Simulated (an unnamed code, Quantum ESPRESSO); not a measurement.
# Sc2CCl2 MXene, 1 layer in a field-effect set-up, part 2 of 7

How rigid are the bands of Sc2CCl2 MXene, 1 layer under field-effect doping?

Quantum ESPRESSO 7.5; plane-wave DFT, PBE, GBRV ultrasoft pseudopotentials; geometry by the unnamed code with PAW datasets.

So far: Starting point; Relaxation with the unnamed code.

## 3. Ground state: neutral sheet, no gate

The neutral sheet is the reference for densities and bands.

Level of this step: plane-wave DFT, PBE, GBRV ultrasoft pseudopotentials (Quantum ESPRESSO 7.5).

The input, g0.in:

```
&control
  prefix = 'g0'
  outdir = './out'
  pseudo_dir = './pseudo'
  calculation = 'scf'
  tprnfor = .true.
  tefield = .true.
  dipfield = .true.
/
&system
  ibrav = 0
  nat = 5
  ntyp = 3
  ecutwfc = 40
  ecutrho = 200
  occupations = 'smearing'
  smearing = 'fd'
  degauss = 0.004
  edir = 3
  emaxpos = 0.194928
  eopreg = 0.01
  eamp = 0.0
  nbnd = 26
/
&electrons
  conv_thr = 1e-07
  mixing_beta = 0.4
  electron_maxstep = 120
  mixing_mode = 'local-TF'
/
ATOMIC_SPECIES
  Cl  35.4500  cl_pbe_v1.4.uspp.F.UPF
  Sc  44.9559  sc_pbe_v1.uspp.F.UPF
  C   12.0110  c_pbe_v1.2.uspp.F.UPF
CELL_PARAMETERS angstrom
  3.44330453668881 0.00000000000000 0.00000000000000
  -1.72165226834440 2.98198920173872 -0.00000000000000
  0.00000000000000 -0.00000000000000 28.02912625740000
ATOMIC_POSITIONS crystal
  Cl  0.333333333333 0.666666666667 0.396454155188
  Sc  0.666666666667 0.333333333333 0.456107109714
  C   -0.000000000000 -0.000000000000 0.499999990025
  Sc  0.333333333333 0.666666666667 0.543892841122
  Cl  0.666666666667 0.333333333333 0.603545903951
K_POINTS automatic
  12 12 1 0 0 0
```

Started as:

```bash
> OMP_NUM_THREADS=1 mpirun -n 4 pw.x -nk 4 -in g0.in > g0.out
```

Output:

```text
Program PWSCF v.7.5 starts
[citation notice left out]

     Parallel version (MPI & OpenMP), running on       4 processor cores
     Number of MPI processes:                 4
     Threads/MPI process:                     1

     MPI processes distributed on     1 nodes
[...]
Current dimensions of program PWSCF are:
     Max number of different atomic species (ntypx) = 10
     Max number of k-points (npk) =  40000
     Max angular momentum in pseudopotentials (lmaxx) =  4
     Presently no symmetry can be used with electric field

     K-points division:     npool     =       4
     Subspace diagonalization in iterative solution of the eigenvalue problem:
     a serial algorithm will be used

     G-vector sticks info
     --------------------
     sticks:   dense  smooth     PW     G-vecs:    dense   smooth      PW
     Sum         583     463    151                92969    66243   12717

     Using Slab Decomposition

     bravais-lattice index     =            0
     lattice parameter (alat)  =       6.5069  a.u.
     unit-cell volume          =    1942.1719 (a.u.)^3
     number of atoms/cell      =            5
     number of atomic types    =            3
     number of electrons       =        40.00
     number of Kohn-Sham states=           26
     kinetic-energy cutoff     =      40.0000  Ry
     charge density cutoff     =     200.0000  Ry
     scf convergence threshold =      1.0E-07
     mixing beta               =       0.4000
     number of iterations used =            8  local-TF  mixing
     Exchange-correlation= SLA  PW   PBE  PBE
                           (   1   4   3   4   0   0   0)

     celldm(1)=   6.506903  celldm(2)=   0.000000  celldm(3)=   0.000000
     celldm(4)=   0.000000  celldm(5)=   0.000000  celldm(6)=   0.000000

     crystal axes: (cart. coord. in units of alat)
               a(1) = (   1.000000   0.000000   0.000000 )
               a(2) = (  -0.500000   0.866025  -0.000000 )
               a(3) = (   0.000000  -0.000000   8.140182 )

     reciprocal axes: (cart. coord. in units 2 pi/alat)
               b(1) = (  1.000000  0.577350  0.000000 )
               b(2) = ( -0.000000  1.154701  0.000000 )
               b(3) = ( -0.000000  0.000000  0.122847 )

     PseudoPot. # 1 for Cl read from file:
     ./pseudo/cl_pbe_v1.4.uspp.F.UPF
     Pseudo is Ultrasoft + core correction, Zval =  7.0
     Generated by new atomic code, or converted to UPF format
     Using radial grid of  909 points,  6 beta functions with:
                l(1) =   0
                l(2) =   0
                l(3) =   1
                l(4) =   1
                l(5) =   2
                l(6) =   2
     Q(r) pseudized with  8 coefficients,  rinner =    1.300   1.300   1.300
                                                       1.300   1.300

     PseudoPot. # 2 for Sc read from file:
     ./pseudo/sc_pbe_v1.uspp.F.UPF
     Pseudo is Ultrasoft + core correction, Zval = 11.0
     Generated by new atomic code, or converted to UPF format
     Using radial grid of  849 points,  6 beta functions with:
                l(1) =   0
                l(2) =   0
                l(3) =   1
                l(4) =   1
                l(5) =   2
                l(6) =   2
     Q(r) pseudized with  6 coefficients,  rinner =    1.200   1.200   1.200
                                                       1.200   1.200

     PseudoPot. # 3 for C  read from file:
     ./pseudo/c_pbe_v1.2.uspp.F.UPF
     Pseudo is Ultrasoft + core correction, Zval =  4.0
     Generated by new atomic code, or converted to UPF format
     Using radial grid of  721 points,  4 beta functions with:
                l(1) =   0
                l(2) =   0
                l(3) =   1
                l(4) =   1
     Q(r) pseudized with  8 coefficients,  rinner =    1.100   1.100   1.100

     atomic species   valence    mass     pseudopotential
     Cl                7.00    35.45000     Cl( 1.00)
     Sc               11.00    44.95590     Sc( 1.00)
     C                 4.00    12.01100     C ( 1.00)

     No symmetry found

   Cartesian axes

     site n.     atom                  positions (alat units)
         1        Cl     tau(   1) = (  -0.0000000   0.5773503   3.2272091  )
         2        Sc     tau(   2) = (   0.5000000   0.2886751   3.7127950  )
         3        C      tau(   3) = (   0.0000000  -0.0000000   4.0700910  )
         4        Sc     tau(   4) = (  -0.0000000   0.5773503   4.4273868  )
         5        Cl     tau(   5) = (   0.5000000   0.2886751   4.9129736  )

     number of k points=    74  Fermi-Dirac smearing, width (Ry)=  0.0040
                       cart. coord. in units 2pi/alat
        k(    1) = (   0.0000000   0.0000000   0.0000000), wk =   0.0138889
        k(    2) = (   0.0000000   0.0962250   0.0000000), wk =   0.0277778
        k(    3) = (   0.0000000   0.1924501   0.0000000), wk =   0.0277778
        k(    4) = (   0.0000000   0.2886751   0.0000000), wk =   0.0277778
        k(    5) = (   0.0000000   0.3849002   0.0000000), wk =   0.0277778
        k(    6) = (   0.0000000   0.4811252   0.0000000), wk =   0.0277778
        k(    7) = (   0.0000000  -0.5773503   0.0000000), wk =   0.0138889
        k(    8) = (   0.0833333   0.0481125   0.0000000), wk =   0.0277778
        k(    9) = (   0.0833333   0.1443376   0.0000000), wk =   0.0277778
        k(   10) = (   0.0833333   0.2405626   0.0000000), wk =   0.0277778
[...]
k(   74) = (  -0.5000000  -0.8660254   0.0000000), wk =   0.0138889

     Dense  grid:    92969 G-vectors     FFT dimensions: (  30,  30, 240)

     Smooth grid:    66243 G-vectors     FFT dimensions: (  27,  27, 216)

     Check: negative core charge=   -0.000001

     Initial potential from superposition of free atoms

     starting charge      39.9951, renormalised to      40.0000

     negative rho (up, down):  3.106E-02 0.000E+00

     Adding external electric field

     Computed dipole along edir(3) :
        Dipole                0.0000 Ry au,          0.0000 Debye
        Dipole field          0.0000 Ry au,

        Potential amp.       -0.0000 Ry
        Total length         52.4377 bohr

     Starting wfcs are   38 randomized atomic wfcs

     Self-consistent Calculation

     iteration #  1     ecut=    40.00 Ry     beta= 0.40
[...]
estimated scf accuracy    <       0.00188141 Ry

     iteration # 13     ecut=    40.00 Ry     beta= 0.40
[...]
negative rho (up, down):  2.990E-02 0.000E+00

[...]
Dipole               -0.1514 Ry au,         -0.3848 Debye
[...]
total energy              =    -267.29441123 Ry
     estimated scf accuracy    <       0.00178355 Ry

     iteration # 14     ecut=    40.00 Ry     beta= 0.40
[...]
negative rho (up, down):  3.366E-02 0.000E+00

[...]
Dipole               -0.0514 Ry au,         -0.1306 Debye
[...]
total energy              =    -267.29392962 Ry
     estimated scf accuracy    <       0.00113920 Ry

[...]
iteration # 17     ecut=    40.00 Ry     beta= 0.40
[...]
negative rho (up, down):  3.239E-02 0.000E+00

[...]
Dipole               -0.0146 Ry au,         -0.0372 Debye
[...]
total energy              =    -267.29404184 Ry
     estimated scf accuracy    <       0.00010439 Ry

     iteration # 18     ecut=    40.00 Ry     beta= 0.40
[...]
negative rho (up, down):  3.191E-02 0.000E+00

[...]
Dipole               -0.0057 Ry au,         -0.0144 Debye
[...]
total energy              =    -267.29403549 Ry
     estimated scf accuracy    <       0.00008411 Ry

     iteration # 19     ecut=    40.00 Ry     beta= 0.40
[...]
negative rho (up, down):  3.146E-02 0.000E+00

[...]
Dipole               -0.0036 Ry au,         -0.0091 Debye
[...]
total energy              =    -267.29404717 Ry
     estimated scf accuracy    <       0.00001817 Ry

     iteration # 20     ecut=    40.00 Ry     beta= 0.40
[...]
negative rho (up, down):  3.102E-02 0.000E+00

[...]
Dipole               -0.0004 Ry au,         -0.0009 Debye
[...]
total energy              =    -267.29404330 Ry
     estimated scf accuracy    <       0.00001851 Ry

     iteration # 21     ecut=    40.00 Ry     beta= 0.40
[...]
negative rho (up, down):  3.101E-02 0.000E+00

[...]
Dipole               -0.0002 Ry au,         -0.0006 Debye
[...]
total energy              =    -267.29404473 Ry
     estimated scf accuracy    <       0.00000144 Ry

     iteration # 22     ecut=    40.00 Ry     beta= 0.40
[...]
negative rho (up, down):  3.103E-02 0.000E+00

[...]
Dipole                0.0001 Ry au,          0.0002 Debye
[...]
total energy              =    -267.29404483 Ry
     estimated scf accuracy    <       0.00000094 Ry

     iteration # 23     ecut=    40.00 Ry     beta= 0.40
[...]
negative rho (up, down):  3.103E-02 0.000E+00

[...]
Dipole                0.0005 Ry au,          0.0012 Debye
[...]
total energy              =    -267.29404488 Ry
     estimated scf accuracy    <       0.00000106 Ry

     iteration # 24     ecut=    40.00 Ry     beta= 0.40
[...]
negative rho (up, down):  3.104E-02 0.000E+00

[...]
Dipole                0.0002 Ry au,          0.0004 Debye
[...]
End of self-consistent calculation

          k = 0.0000 0.0000 0.0000 (  8447 PWs)   bands (ev):

   -50.2098 -50.1647 -29.0043 -28.7443 -28.7398 -28.7398 -28.6980 -28.6980
   -17.2376 -17.2082 -10.5413  -6.2895  -5.4163  -4.2073  -4.2073  -4.0343
    -4.0343  -2.6694  -1.7800  -1.7800   0.6960   0.6960   0.9812   2.0567
     2.0576   2.2501

          k = 0.0000 0.0962 0.0000 (  8379 PWs)   bands (ev):

   -50.2076 -50.1639 -28.9986 -28.7745 -28.7452 -28.7261 -28.7111 -28.6992
   -17.2018 -17.1754 -10.4880  -6.2152  -5.4633  -4.3212  -4.2848  -4.2250
    -4.0737  -2.6271  -2.0072  -1.8364   0.5729   0.8076   1.0448   1.9818
     2.0891   2.1102

          k = 0.0000 0.1925 0.0000 (  8341 PWs)   bands (ev):

   -50.2015 -50.1617 -28.9837 -28.8239 -28.7593 -28.7491 -28.7186 -28.7032
   -17.1031 -17.0840 -10.3395  -6.0145  -5.5638  -4.8643  -4.6848  -4.2823
    -4.1805  -2.5850  -2.4437  -1.9475   0.2194   1.0964   1.2296   1.9489
     2.0997   2.1623

          k = 0.0000 0.2887 0.0000 (  8325 PWs)   bands (ev):

   -50.1927 -50.1591 -28.9677 -28.8831 -28.7911 -28.7773 -28.7208 -28.7100
   -16.9653 -16.9549 -10.1279  -5.7605  -5.6522  -5.5220  -5.2363  -4.3782
    -4.3233  -2.8649  -2.5440  -2.0290  -0.2020   1.4798   1.4853   2.0812
     2.1555   2.2813

          k = 0.0000 0.3849 0.0000 (  8300 PWs)   bands (ev):

   -50.1832 -50.1572 -28.9693 -28.9340 -28.8167 -28.7945 -28.7287 -28.7175
   -16.8238 -16.8203  -9.9001  -6.1186  -5.9746  -5.5901  -5.4246  -4.4931
    -4.4572  -3.1923  -2.5217  -2.0604  -0.5630   1.8285   1.9013   2.1415
     2.4161   2.4459

          k = 0.0000 0.4811 0.0000 (  8250 PWs)   bands (ev):

   -50.1753 -50.1568 -28.9969 -28.9577 -28.8159 -28.8067 -28.7401 -28.7233
   -16.7183 -16.7170  -9.7141  -6.5583  -6.3814  -5.4877  -5.3022  -4.5893
    -4.5457  -3.4590  -2.4669  -2.0640  -0.8016   2.0507   2.2528   2.3923
     2.5950   2.7504

[...]
the Fermi energy is    -1.3293 ev

!    total energy              =    -267.29404504 Ry
     estimated scf accuracy    <       0.00000005 Ry
     smearing contrib. (-TS)   =      -0.00000139 Ry
     internal energy E=F+TS    =    -267.29404365 Ry

     The total energy is F=E-TS. E is the sum of the following terms:
     one-electron contribution =   -2813.09155208 Ry
     hartree contribution      =    1406.70125851 Ry
     xc contribution           =     -49.31661812 Ry
     ewald contribution        =    1188.41286804 Ry
     electric field correction =       0.00000000 Ry

     convergence has been achieved in  24 iterations

     negative rho (up, down):  3.104E-02 0.000E+00

     Forces acting on atoms (cartesian axes, Ry/au):

     atom    1 type  1   force =    -0.00000040    0.00000027    0.00009866
     atom    2 type  2   force =     0.00000007   -0.00000037   -0.00008558
     atom    3 type  3   force =     0.00000017   -0.00000019   -0.00003611
     atom    4 type  2   force =     0.00000003   -0.00000014    0.00011369
     atom    5 type  1   force =     0.00000013    0.00000043   -0.00009066

     Total force =     0.000199     Total SCF correction =     0.000544
     SCF correction compared to forces is large: reduce conv_thr to get better values

[...]
=------------------------------------------------------------------------------=
   JOB DONE.
=------------------------------------------------------------------------------=
```

Numbers from this step:

| Quantity | Value |
| --- | --- |
| free energy | -3636.7208 eV |
| Fermi energy | -1.329 eV |
| dipole along the normal | 8.33e-5 e·Å |
| valence top, on the run's zero | -1.780 eV |
| conduction bottom, on the run's zero | -0.8855 eV |
| gap by band count | 0.8945 eV |

The run needed 24 iterations to bring the estimated error under 1e-07 Ry.

## 4. Valence density

The density shows how far the electrons spill into the vacuum.

The input, g0.rho.in:

```
&inputpp
  prefix = 'g0'
  outdir = './out'
  filplot = 'g0.rho.dat'
  plot_num = 0
/
```

Started as:

```bash
> OMP_NUM_THREADS=1 mpirun -n 4 pp.x -in g0.rho.in > g0.rho.out
```

Output:

```text
[banner, memory and clock lines left out]
Program POST-PROC v.7.5 starts

          URL

     ./out/g0.save/

     IMPORTANT: XC functional enforced from input :
     Exchange-correlation= PBE
                           (   1   4   3   4   0   0   0)
     Any further DFT definition will be discarded
     Please, verify this is what you really want

     Check: negative core charge=   -0.000001

     negative rho (up, down):  3.104E-02 0.000E+00

     Adding external electric field

     Computed dipole along edir(3) :
        Dipole                0.0002 Ry au,          0.0004 Debye
        Dipole field          0.0000 Ry au,

        Potential amp.       -0.0001 Ry
        Total length         52.4377 bohr

     Calling punch_plot, plot_num =   0
     Writing data to file  g0.rho.dat
     Message from routine chdens:
     namelist plot not found or invalid, exiting
```

This step gave:

```
electrons by integration : 40.00 e
```

The valence density, planar mean oscillates, so the rows of the table below give means over windows of 1.52 Å about each position, cut where the curve ends. Its maxima inside the range that stand out by 2 % of the span (Å: e/Å³): 11.3: 0.482, 12.8: 0.908, 15.2: 0.908, 16.7: 0.482. Its minima: 12.0: 0.297, 14.4: 0.417, 16.0: 0.297.

Mean over planes. Table of valence density, planar mean by z; means over each step:

| z (Å) | valence density, planar mean (e/Å³) |
| --- | --- |
| 6.84 | 3.9e-6 |
| 8.36 | 6.0e-4 |
| 9.88 | 0.0953 |
| 11.40 | 0.411 |
| 12.92 | 0.681 |
| 14.44 | 0.550 |
| 15.96 | 0.532 |
| 17.48 | 0.287 |
| 19.00 | 0.00606 |
| 20.52 | 3.5e-5 |

Valence density in the ca plane at fractional y = 0.333, with atoms of Sc and Cl within 0.2 Å of it. It is the smooth field of the valence electrons, not physical close to the nuclei.

Ten steps, logarithmic in the rise over the least value, from '0' (0.0 e/Å³) to '9' (5.6 e/Å³), each cell a mean:
```
00000000000000123334564333222345654200000000
00000000000000111247997422222467775310000000
00000000000000011259999522122466276310000000
00000000000000011248998422222467676310000000
00000000000000122235776332222356764210000000
00000000000001233333333333332334442100000000
00000000000001344432223444443222221000000000
00000000000001345432223444443222211000000000
00000000000001234432233344333233332100000000
```
Columns run along c (16.0 Å, from fractional 0.19 to 0.76 of the cell), rows up along a (3.4 Å). Atoms in or near the plane, at fractional coordinates: Sc at (0.46, 0.67), Cl at (0.60, 0.67).

## 5. Electrostatic potential

The neutral sheet's potential is written as the reference.

The input, g0.pot.in:

```
&inputpp
  prefix = 'g0'
  outdir = './out'
  filplot = 'g0.pot.dat'
  plot_num = 11
/
```

Started as:

```bash
> OMP_NUM_THREADS=1 mpirun -n 4 pp.x -in g0.pot.in > g0.pot.out
```

(Part 2 of 7 ends here.)

[Logs are printed without paths, hosts, clocks, repeated set-up lines and the standing remarks that a program may print on its own settings, such as how far it seeks lower states.]

[Hosts, paths, dates, database ids (printed as entryN), source tags and the programs' standing remarks are cut or masked in the printed files.]

[Maps of the electrostatic potential energy from the unnamed code leave out the sawtooth potential of an applied field or a dipole correction, so their vacuum need not be flat; planar profiles and work functions include it.]
